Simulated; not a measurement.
# Zn(0001) / 5.25 Å vacuum / Zn(0001): current against voltage

Wanted: I(V), the biased transmission and the potential profile of Zn(0001) / 5.25 Å vacuum / Zn(0001).

Method: plane-wave DFT, PBE, PAW files; density and current solved under bias between two reservoirs (Landauer), atoms on ideal sites; PAW set soft_1, in the first sound run; inputs show where later runs differ.

## 1. The structure

The cell holds 20 atoms: 20 Zn. Its edges and angles: a = 2.665 Å, b = 2.665 Å, c = 63.770 Å, α = 90.0°, β = 90.0°, γ = 120.0°. It derives from Zn. Regions: left lead, 10 atoms (10 Zn); right lead, 10 atoms (10 Zn). Vacuum lies along c.

## 2. Current against voltage

The density is solved on a 8×8 mesh with one point along the slab's normal, since vacuum closes the cell; the transmission takes a finer 24×24 mesh, because tunnelling weighs small parts of the zone. The current is taken at 300 K, and the energy step of 0.036 eV resolves that Fermi function; the density is filled with the wider smearing of 0.1 eV, which the coarser mesh needs. The outer part of each lead acts as a reservoir.

input.yaml reads:

```yaml
crystal:
  lattice:
    - [2.6648, 0.0, 0.0]
    - [-1.3324, 2.307784496, 0.0]
    - [0.0, 0.0, 63.7703]
  atoms:
    - { symbol: Zn, position: [0.3333333333, 0.6666666667, 0.1097689677] }
    - { symbol: Zn, position: [0.6666666667, 0.3333333333, 0.1485542643] }
    - { symbol: Zn, position: [0.3333333333, 0.6666666667, 0.1873395609] }
    - { symbol: Zn, position: [0.6666666667, 0.3333333333, 0.2261248575] }
    - { symbol: Zn, position: [0.3333333333, 0.6666666667, 0.2649101541] }
    - { symbol: Zn, position: [0.6666666667, 0.3333333333, 0.3036954507] }
    - { symbol: Zn, position: [0.3333333333, 0.6666666667, 0.3424807473] }
    - { symbol: Zn, position: [0.6666666667, 0.3333333333, 0.3812660439] }
    - { symbol: Zn, position: [0.3333333333, 0.6666666667, 0.4200513405] }
    - { symbol: Zn, position: [0.6666666667, 0.3333333333, 0.4588366371] }
    - { symbol: Zn, position: [0.6666666667, 0.3333333333, 0.5411633629] }
    - { symbol: Zn, position: [0.3333333333, 0.6666666667, 0.5799486595] }
    - { symbol: Zn, position: [0.6666666667, 0.3333333333, 0.6187339561] }
    - { symbol: Zn, position: [0.3333333333, 0.6666666667, 0.6575192527] }
    - { symbol: Zn, position: [0.6666666667, 0.3333333333, 0.6963045493] }
    - { symbol: Zn, position: [0.3333333333, 0.6666666667, 0.7350898459] }
    - { symbol: Zn, position: [0.6666666667, 0.3333333333, 0.7738751425] }
    - { symbol: Zn, position: [0.3333333333, 0.6666666667, 0.8126604391] }
    - { symbol: Zn, position: [0.6666666667, 0.3333333333, 0.8514457357] }
    - { symbol: Zn, position: [0.3333333333, 0.6666666667, 0.8902310323] }
kpoints:
  mp_grid: { grid: [8, 8, 1] }
hamiltonian:
  xc: pbe
  pseudopotentials: { kind: paw, paw: { folder: soft_1 } }
scf:
  occupations: { method: fermi_dirac, width: 0.1 }
  max_iter: 80
output:
  current_voltage:
    leads: [[4, 6], [14, 16]]
    bias: [0.3, 0.6, 1.0, 1.5, 2.0]
    kmesh: [24, 24]
    de: 0.036
    electrode_ends: [9, 10]
  write_potential: true
  write_density: true
  volumetric_format: npy
  elf: true
```

On the command line:

```console
$ dft run input.yaml --threads 4 --pin off --max-ram 15360MiB --backend cpu --events-out ev --progress --plain --runs-dir out
```

Numbers of over 12 decimals in the logs are rounded to 6 here.

Output:

```text
Engine: dft, aarch64-unknown-linux-gnu
Pseudopotentials: kind: paw
Pseudopotential: Zn, paw, valence charge 12, recommended cutoff 420 eV (normal), soft_1/Zn.paw
Functional definition: PBE
  parameter kappa = 0.804
  parameter beta = 0.066725
  exchange = pbe_x(kappa = kappa, mu = beta*pi^2/3)
  correlation = pbe_c(beta = beta)
Crystal: 20 atoms, lattice volume = 392.174 Å³
Basis set: ecut = 420 eV, 7803 PW (Γ)
Bands: 144, of which v1, the nominal top of the filled ones, is band 120 counted from 1 (119 counted from 0)
Symmetry: 12 space group operations
Space group: P-6m2 (ITA 187), of the structure as read, at distance tolerance 7.3e-5 Å
k-points: 10 of 64 (time reversal used)
Non-local potential: Zn, projectors of the file, l = 0: 2, l = 1: 2, l = 2: 3, l = 3: 1
PAW form: soft (Blöchl's): semilocal exchange-correlation on the pseudo side does not see the compensation charge
PAW one-centre angular grid: Zn, 590 points (default); XC on 64 Gauss nodes
Initial density: superposition of atomic densities (neutral atoms: chi_scale 0, normalization atom)
Initial wavefunctions: pseudopotential atomic-orbital guess
Functional: x = pbe(κ = 0.804, μ = 0.219515), c = pbe(β = 0.066725)
SCF iter   1: F=—  HF=-66381.905837 eV  |F-HF|=—  |Δ(HF+E_count)|=         —  Δρ=4.79e-2  dr2=7.80e0  ethr=3.10e-3  ⟨swp⟩=10.0  Hψ=7613  notcnv=0  defer=50
preconditioner: auto → LDOS  [metal: Δε(μ)=0.211 eV  Ē_g=10.055 eV  σ=0.100 eV  W_gap=0.40  n_scr=50 (ndim 8)  ℏωp=29.0 eV  f_vac=0.205  D(μ)=5.74/eV (n_scr^D=32)  β→1.0]
SCF iter   2: F=—  HF=-66386.808275 eV  |F-HF|=—  |Δ(HF+E_count)|=    4.90e0  Δρ=9.14e-2  dr2=1.61e1  ethr=3.10e-3  ⟨swp⟩=3.0  Hψ=3225  notcnv=0  defer=76  recentre
SCF iter   3: F=—  HF=-66380.050780 eV  |F-HF|=—  |Δ(HF+E_count)|=    6.76e0  Δρ=1.18e-2  dr2=5.31e-1  ethr=3.10e-3  ⟨swp⟩=2.2  Hψ=3025  notcnv=0  defer=79
SCF iter   4: F=—  HF=-66379.880586 eV  |F-HF|=—  |Δ(HF+E_count)|=   1.70e-1  Δρ=2.97e-3  dr2=1.62e-2  ethr=2.21e-4  ⟨swp⟩=2.0  Hψ=2987  notcnv=0  defer=79
SCF iter   5: F=—  HF=-66379.884323 eV  |F-HF|=—  |Δ(HF+E_count)|=   3.74e-3  Δρ=1.48e-3  dr2=5.15e-3  ethr=6.73e-6  ⟨swp⟩=2.2  Hψ=2696  notcnv=0  defer=79
SCF iter   6: F=—  HF=-66379.882591 eV  |F-HF|=—  |Δ(HF+E_count)|=   1.73e-3  Δρ=1.71e-4  dr2=1.06e-4  ethr=2.15e-6  ⟨swp⟩=2.0  Hψ=2482  notcnv=0  defer=79
SCF iter   7: F=—  HF=-66379.882579 eV  |F-HF|=—  |Δ(HF+E_count)|=   1.24e-5  Δρ=4.24e-5  dr2=1.21e-5  ethr=4.41e-8  ⟨swp⟩=3.2  Hψ=3141  notcnv=0  defer=79
SCF iter   8: F=—  HF=-66379.882735 eV  |F-HF|=—  |Δ(HF+E_count)|=   1.56e-4  Δρ=1.51e-5  dr2=7.24e-7  ethr=5.06e-9  ⟨swp⟩=2.0  Hψ=2474  notcnv=0  defer=79
SCF iter   9: F=—  HF=-66379.882735 eV  |F-HF|=—  |Δ(HF+E_count)|=   3.42e-7  Δρ=1.06e-5  dr2=2.49e-7  ethr=4.17e-11  ⟨swp⟩=14.4  Hψ=7233  notcnv=0
SCF iter  10: F=-66379.882735 eV  HF=-66379.882735 eV  |F-HF|=1.50e-8  |Δ(HF+E_count)|=   8.36e-8  Δρ=2.00e-6  dr2=3.06e-8  ethr=4.17e-11  ⟨swp⟩=3.5  Hψ=3857  notcnv=0
SCF 1 converged in 10 iterations: F = -66379.882735 eV  dr2 = 3.06e-8
  greatest PAW one-centre occupation: 0.982 electrons in one spin orbital (limit 2), on the Zn atom at site 10 (counted from 0), in its partial waves of l = 2
bias +0 V, iteration  1: dr2 6.73e-2 eV, mean Fermi level 7.5225 eV
bias +0 V, iteration  2: dr2 1.07e-3 eV, mean Fermi level 7.5168 eV
bias +0 V, iteration  3: dr2 5.81e-4 eV, mean Fermi level 7.5187 eV
bias +0 V, iteration  4: dr2 8.05e-5 eV, mean Fermi level 7.5184 eV
bias +0 V, iteration  5: dr2 5.32e-6 eV, mean Fermi level 7.5181 eV
bias +0 V, iteration  6: dr2 3.33e-7 eV, mean Fermi level 7.5180 eV
bias +0 V, iteration  7: dr2 5.71e-8 eV, mean Fermi level 7.5180 eV
bias +0.3 V, iteration  1: dr2 2.19e1 eV, mean Fermi level 7.5369 eV
bias +0.3 V, iteration  2: dr2 4.00e0 eV, mean Fermi level 7.5194 eV
bias +0.3 V, iteration  3: dr2 1.86e-2 eV, mean Fermi level 7.5185 eV
bias +0.3 V, iteration  4: dr2 1.09e-4 eV, mean Fermi level 7.5181 eV
bias +0.3 V, iteration  5: dr2 1.12e-5 eV, mean Fermi level 7.5179 eV
bias +0.3 V, iteration  6: dr2 1.36e-6 eV, mean Fermi level 7.5180 eV
bias +0.3 V, iteration  7: dr2 6.28e-7 eV, mean Fermi level 7.5180 eV
bias +0.3 V, iteration  8: dr2 2.07e-8 eV, mean Fermi level 7.5180 eV
bias +0.6 V, iteration  1: dr2 9.15e-5 eV, mean Fermi level 7.5182 eV
bias +0.6 V, iteration  2: dr2 1.18e-5 eV, mean Fermi level 7.5185 eV
bias +0.6 V, iteration  3: dr2 2.51e-7 eV, mean Fermi level 7.5187 eV
bias +0.6 V, iteration  4: dr2 1.52e-7 eV, mean Fermi level 7.5187 eV
bias +0.6 V, iteration  5: dr2 8.44e-9 eV, mean Fermi level 7.5187 eV
bias +1 V, iteration  1: dr2 1.52e-4 eV, mean Fermi level 7.5197 eV
bias +1 V, iteration  2: dr2 4.50e-5 eV, mean Fermi level 7.5198 eV
bias +1 V, iteration  3: dr2 5.46e-6 eV, mean Fermi level 7.5197 eV
bias +1 V, iteration  4: dr2 2.36e-7 eV, mean Fermi level 7.5198 eV
bias +1 V, iteration  5: dr2 7.85e-8 eV, mean Fermi level 7.5197 eV
bias +1.5 V, iteration  1: dr2 1.93e-4 eV, mean Fermi level 7.5210 eV
bias +1.5 V, iteration  2: dr2 1.94e-5 eV, mean Fermi level 7.5203 eV
bias +1.5 V, iteration  3: dr2 8.57e-7 eV, mean Fermi level 7.5201 eV
bias +1.5 V, iteration  4: dr2 2.31e-7 eV, mean Fermi level 7.5200 eV
bias +1.5 V, iteration  5: dr2 4.11e-8 eV, mean Fermi level 7.5200 eV
bias +2 V, iteration  1: dr2 4.88e-4 eV, mean Fermi level 7.5204 eV
bias +2 V, iteration  2: dr2 6.51e-5 eV, mean Fermi level 7.5198 eV
bias +2 V, iteration  3: dr2 9.09e-7 eV, mean Fermi level 7.5195 eV
bias +2 V, iteration  4: dr2 1.22e-7 eV, mean Fermi level 7.5194 eV
bias +2 V, iteration  5: dr2 7.46e-8 eV, mean Fermi level 7.5194 eV
transmission: 254 of 2440 steps passed
transmission: 494 of 2440 steps passed
[...]
transmission: 2440 of 2440 steps passed
WARN: The output density's exchange-correlation potential varies sharply where the density is thin. Do not read a vacuum level from v_tot or v_xc, or from such a field of the output density. On a cell that repeats whose density bears no net charge and no dipole along the vacuum's axis use v_es (v_loc + v_h of the components); under efield.dipole_correction with no amplitude use v_es + v_field, which holds any externa [...]
SCF converged after 10 iterations
Free energy (F): -66379.882735 eV
Harris-Foulkes:  -66379.882735 eV  (|F-HF|=1.50e-8)
Internal energy: -66379.673709 eV  (E = F + TS)
E sigma→0 (E₀):  -66379.778222 eV
Entropy (-TS):   -0.209026 eV (-10.451 meV/atom)
Fermi energy:    7.524580 eV
--- Per-component energies (eV) ---
  E_band       = 171.189707
  E_kinetic    = 2940.181153
  E_local      = -278763.201151  (includes V_loc(G=0)·N_el)
  E_nonlocal   = 16340.028262
  E_hartree    = 134507.582460
  E_xc         = -1569.542304
  E_vxc        = -1021.825365  (∫ρ·V_xc dr)
  E_paw        = -37916.806950  (= ΣΔE_a)
  E_vpaw       = -8339.192664  (= ΣTr[D̂ρ^β])
  E_aug_tail   = -0.005349  (compensation charges beyond the density's cutoff)
  E_ewald      = 98082.090171
  E_smearing   = -0.209026  (= −TS)
  E_closure    = 0.000000  (closes the sum)
  Σ components = -66379.882735   (vs F -66379.882735, Δ=0.00e0)
--- Band table (eV; the first three rows and the last of 10) ---
  k-point 0: bands = [... 116 lower, 2.5987, 2.6259, 3.7295, 3.7871, 4.5371, 4.6106, 5.9778, 6.0637, ... 20 higher]
  k-point 1: bands = [... 116 lower, 3.0517, 3.0788, 4.1131, 4.1579, 5.1602, 5.2251, 6.4415, 6.5345, ... 20 higher]
  k-point 2: bands = [... 116 lower, 4.2560, 4.2806, 5.2192, 5.2465, 6.8136, 6.8681, 7.8452, 7.9495, ... 20 higher]
  k-point 9: bands = [... 116 lower, 7.7884, 7.7942, 7.7943, 7.8029, 8.9273, 8.9341, 8.9510, 8.9584, ... 20 higher]
--- Current–voltage curve ---
  leads      : [4, 6] from 7.00 to 29.26 and [14, 16] from 34.51 to 56.77 Å, reservoirs outside 21.17 and 42.60
  electrodes : end at 29.26 and 34.51 Å
  density    : 178 bands, filled at a thermal energy of 1.000e-1 eV; current at 300 K
  bias (V)   current (A)   every other point   every other energy   edges, levels   drop (V)   electrons moved   misfit (meV)   iterations
        +0      0.0000e0            0.0000e0             0.0000e0        0.0000e0     +0.000            0.00e0           57.2   7
      +0.3     5.5032e-7           5.4033e-7            5.5034e-7      5.6535e-14     +0.295           3.83e-3           57.2   8
      +0.6     1.0588e-6           1.0271e-6            1.0588e-6      1.4527e-11     +0.591           7.70e-3           57.0   5
        +1     1.6896e-6           1.6631e-6            1.6896e-6      8.2612e-12     +0.986           1.28e-2           56.7   5
      +1.5     2.4901e-6           2.4833e-6            2.4901e-6      2.3876e-11     +1.478           1.92e-2           56.1   5
        +2     3.4036e-6           3.3802e-6            3.4036e-6      8.9219e-11     +1.972           2.57e-2           58.9   5
  At 0 V the conductance is 1.8907e-6 S, 3.0745e13 S/m².
```

Wall time 11 min (4 threads of Arm Neoverse V1, shared host); peak memory 2 GiB; 40 min of CPU time.

Numbers from this step:

```
free energy                 : -66379.8827 eV
energy at zero smearing     : -66379.7782 eV
Fermi energy                : 7.525 eV
conductance at 0 V          : 3.07e13 S/m²
conductance at 0 V per cell : 0.02440 G₀
current at 0.3 V            : 5.50e-7 A
voltage drop at 0.3 V       : 0.2954 V
current at 0.6 V            : 1.06e-6 A
voltage drop at 0.6 V       : 0.5914 V
current at 1 V              : 1.69e-6 A
voltage drop at 1 V         : 0.9863 V
current at 1.5 V            : 2.49e-6 A
voltage drop at 1.5 V       : 1.478 V
current at 2 V              : 3.40e-6 A
voltage drop at 2 V         : 1.972 V
cell area                   : 6.150 Å²
```

Cell area 6.150 Å². The current through one cell, I by bias:

| bias (V) | current through one cell, I (μA) |
| --- | --- |
| 0.000 | 0 |
| 0.300 | 0.550 |
| 0.600 | 1.06 |
| 1.000 | 1.69 |
| 1.500 | 2.49 |
| 2.000 | 3.40 |

Curves for up to five of the biases; the window between the two Fermi levels is ±V/2. Transmission per spin, zone mean against energy, zero at the mean Fermi level; read off at these points:

| energy (eV) | 0 V | 0.3 V | 0.6 V | 1.5 V | 2 V |
| --- | --- | --- | --- | --- | --- |
| -1.2 | - | - | - | - | 0.00853 |
| -1.0 | - | - | - | 0.00956 | 0.00966 |
| -0.8 | - | - | - | 0.0111 | 0.0109 |
| -0.6 | - | - | - | 0.0130 | 0.0120 |
| -0.4 | - | 0.0181 | 0.0171 | 0.0144 | 0.0148 |
| -0.2 | 0.0214 | 0.0200 | 0.0196 | 0.0174 | 0.0171 |
| 0.0 | 0.0244 | 0.0235 | 0.0223 | 0.0205 | 0.0196 |
| 0.2 | 0.0275 | 0.0270 | 0.0265 | 0.0237 | 0.0241 |
| 0.4 | - | 0.0308 | 0.0297 | 0.0269 | 0.0276 |
| 0.6 | - | - | - | 0.0327 | 0.0312 |
| 0.8 | - | - | - | 0.0372 | 0.0367 |
| 1.0 | - | - | - | 0.0422 | 0.0415 |
| 1.2 | - | - | - | - | 0.0474 |

The open channels of the leads at 0 V, zone mean by energy, zero at the Fermi level:

| energy (eV) | channels left | channels right |
| --- | --- | --- |
| -0.288 | 0.773 | 0.773 |
| -0.252 | 0.710 | 0.710 |
| -0.216 | 0.710 | 0.710 |
| -0.180 | 0.710 | 0.710 |
| -0.144 | 0.710 | 0.710 |
| -0.108 | 0.710 | 0.710 |
| -0.072 | 0.700 | 0.700 |
| -0.036 | 0.679 | 0.679 |
| 0.000 | 0.658 | 0.658 |
| 0.036 | 0.637 | 0.637 |
| 0.072 | 0.637 | 0.637 |
| 0.108 | 0.627 | 0.627 |
| 0.144 | 0.644 | 0.644 |
| 0.180 | 0.623 | 0.623 |
| 0.216 | 0.602 | 0.602 |
| 0.252 | 0.608 | 0.608 |
| 0.288 | 0.616 | 0.616 |

Hartree potential energy less that at 0 V, planar mean against z:

| z (Å) | 0.3 V (eV) | 0.6 V (eV) | 1 V (eV) | 1.5 V (eV) | 2 V (eV) |
| --- | --- | --- | --- | --- | --- |
| 0.0 | -0.00288 | -0.00868 | -0.0143 | -0.0174 | -0.0200 |
| 2.5 | 0.0679 | 0.133 | 0.222 | 0.339 | 0.453 |
| 5.0 | 0.136 | 0.270 | 0.448 | 0.674 | 0.899 |
| 7.5 | 0.150 | 0.301 | 0.500 | 0.750 | 0.998 |
| 10.0 | 0.151 | 0.302 | 0.501 | 0.752 | 1.00 |
| 12.5 | 0.150 | 0.301 | 0.500 | 0.750 | 1.000 |
| 15.0 | 0.150 | 0.300 | 0.500 | 0.748 | 0.997 |
| 17.5 | 0.149 | 0.298 | 0.497 | 0.744 | 0.991 |
| 20.0 | 0.148 | 0.296 | 0.494 | 0.740 | 0.986 |
| 22.5 | 0.148 | 0.297 | 0.496 | 0.741 | 0.988 |
| 25.0 | 0.147 | 0.295 | 0.493 | 0.736 | 0.982 |
| 27.5 | 0.149 | 0.298 | 0.497 | 0.743 | 0.991 |
| 30.0 | 0.144 | 0.289 | 0.482 | 0.723 | 0.964 |
| 32.5 | -0.0671 | -0.132 | -0.215 | -0.314 | -0.410 |
| 35.0 | -0.145 | -0.289 | -0.481 | -0.722 | -0.964 |
| 37.5 | -0.149 | -0.297 | -0.495 | -0.742 | -0.992 |
| 40.0 | -0.149 | -0.297 | -0.495 | -0.743 | -0.993 |
| 42.5 | -0.148 | -0.295 | -0.492 | -0.738 | -0.986 |
| 45.0 | -0.145 | -0.290 | -0.484 | -0.726 | -0.970 |
| 47.5 | -0.147 | -0.293 | -0.489 | -0.736 | -0.984 |
| 50.0 | -0.149 | -0.298 | -0.497 | -0.747 | -0.998 |
| 52.5 | -0.150 | -0.299 | -0.498 | -0.746 | -0.995 |
| 55.0 | -0.150 | -0.299 | -0.495 | -0.742 | -0.989 |
| 57.5 | -0.147 | -0.294 | -0.492 | -0.740 | -0.992 |
| 60.0 | -0.107 | -0.219 | -0.368 | -0.551 | -0.728 |
| 62.5 | -0.0388 | -0.0808 | -0.135 | -0.199 | -0.260 |

ELF in the ca plane at fractional y = 0.333, with atoms of Zn within 0.2 Å of it. It is the smooth field of the valence electrons, not physical close to the nuclei.

Values, 5 rows by 16 columns, each cell a mean:
```
0.27 0.28 0.25 0.10 0.14 0.27 0.27 0.24 0.10 0.15 0.26 0.29 0.29 0.07 0.01 0.00
0.31 0.42 0.26 0.04 0.09 0.32 0.41 0.25 0.04 0.10 0.31 0.44 0.33 0.07 0.01 0.00
0.26 0.27 0.24 0.11 0.14 0.27 0.27 0.24 0.10 0.15 0.25 0.29 0.29 0.07 0.01 0.00
0.21 0.17 0.22 0.25 0.25 0.21 0.17 0.23 0.25 0.26 0.19 0.18 0.24 0.07 0.01 0.00
0.21 0.17 0.22 0.25 0.25 0.21 0.17 0.23 0.25 0.26 0.19 0.18 0.24 0.07 0.01 0.00
```
Columns run along c (16.0 Å, from fractional 0.72 to 0.97 of the cell), rows up along a (2.7 Å). Atoms in or near the plane, at fractional coordinates: Zn at (0.77, 0.67), Zn at (0.85, 0.67).

Valence density in the ca plane at fractional y = 0.333, with atoms of Zn within 0.2 Å of it. It is the smooth field of the valence electrons, not physical close to the nuclei.

Ten steps, logarithmic in the rise over the least value, from '0' (0 e/Å³) to '9' (32 e/Å³), each cell a mean:
```
00111100134311011110012342100111100000000000
00111001268731001110013785210011000000000000
00011001279831001110014896210011000000000000
00111001257621001110013675200011000000000000
00111100123210011111001232100111100000000000
01122100011110012211001111000122100000000000
01122100011100012221000111000122100000000000
01122100111110011211001111000122100000000000
```
Columns run along c (16.0 Å, from fractional 0.72 to 0.97 of the cell), rows up along a (2.7 Å). Atoms in or near the plane, at fractional coordinates: Zn at (0.77, 0.67), Zn at (0.85, 0.67).

Electrostatic potential energy in the ca plane at fractional y = 0.333, with atoms of Zn within 0.2 Å of it. With pseudopotentials it is smooth inside the atoms' cores, unlike the true potential.

Ten even steps from '0' (-51 eV) to '9' (12 eV), each cell a mean:
```
99988999842379998899996325899988999999999999
99999999610048999999984001699999999999999999
99999998500038999999983000599999999999999999
99999999610158999999984002699999999999999999
99888999864589998889997546899888899999999999
99766899988899987678999888999866799999999999
99755899999999986568999999999755799999999999
99866899987899987679999878999866899999999999
```
Columns run along c (16.0 Å, from fractional 0.72 to 0.97 of the cell; values clipped at the 3rd and 97th percentile), rows up along a (2.7 Å). Atoms in or near the plane, at fractional coordinates: Zn at (0.77, 0.67), Zn at (0.85, 0.67).

The biased cycles converged, and the potential of a lead differs from one period to the next by at most 59 meV, more than the few hundredths of an eV wanted.

By hand: at 2 V the transmission averages 0.0219 per spin between −V/2 and V/2, so I ≈ G0 T V = 7.748×10⁻⁵ S × 0.0219 × 2 V = 3.4e-6 A, against 3.4e-6 A from the program's sum.

## 3. Slope of the curve

This step: plane-wave DFT, PBE, PAW files; density and current solved under bias between two reservoirs (Landauer), differences of the sweep; PAW set soft_1.

Table of dI/dV by differences by bias:

| bias (V) | dI/dV by differences (G0 a cell) |
| --- | --- |
| 0.150 | 0.0237 |
| 0.450 | 0.0219 |
| 0.800 | 0.0204 |
| 1.250 | 0.0207 |
| 1.750 | 0.0236 |

(Part 1 of 2 ends here.)

[Logs are printed without paths, hosts, clocks, repeated set-up lines and the standing remarks that a program may print on its own settings, such as how far it seeks lower states.]

[Hosts, paths, dates, database ids (printed as entryN), source tags and the programs' standing remarks are cut or masked in the printed files.]
